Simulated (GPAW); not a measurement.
Records of electronic-structure calculations.

```json
{"subject": "Work function of Nb2COS MXene monolayer at several levels", "lattice_ang": [[3.182, -0.0, 0.0], [-1.591, 2.7557, 0.0], [0.0, 0.0, 21.1813]], "atoms": [["S", 0.3333, 0.6667, 0.3777], ["Nb", 0.6667, 0.3333, 0.4565], ["C", 1.0, 1.0, 0.5148], ["Nb", 0.3333, 0.6667, 0.5731], ["O", 0.6667, 0.3333, 0.6223]], "method": "GPAW, PAW setups; slab in vacuum (and 2 further levels or steps)", "program": "GPAW 26.7.0", "settings_of_one_run": "mode pw, cutoff 500 eV, PBE, k mesh (12, 12), fermi-dirac smearing, smearing width 0.05 eV, nbands 160, dipole on, probe 5.8 Å, vac 8 Å", "cost": "9 runs, 34 min in all on 1 thread of Intel Xeon Platinum 8488C (Sapphire Rapids), shared host (the runs of this entry)", "notes": "The relaxation of atoms and cell ran in a fully periodic cell without the dipole layer, so the atoms of this polar layer felt a small spurious field. The layer’s cell and atoms come from the relaxation; spin-orbit coupling and temperature are left out.", "results": {"work_function_upper_and_lower_face": "5.582 and 5.480 eV", "dipole_along_the_normal": "-0.00548 e Å"}}
```

[Logs are printed without paths, hosts, clocks, repeated set-up lines and the standing remarks that a program may print on its own settings, such as how far it seeks lower states.]

[Hosts, paths, dates, database ids (printed as entryN), source tags and the programs' standing remarks are cut or masked in the printed files.]
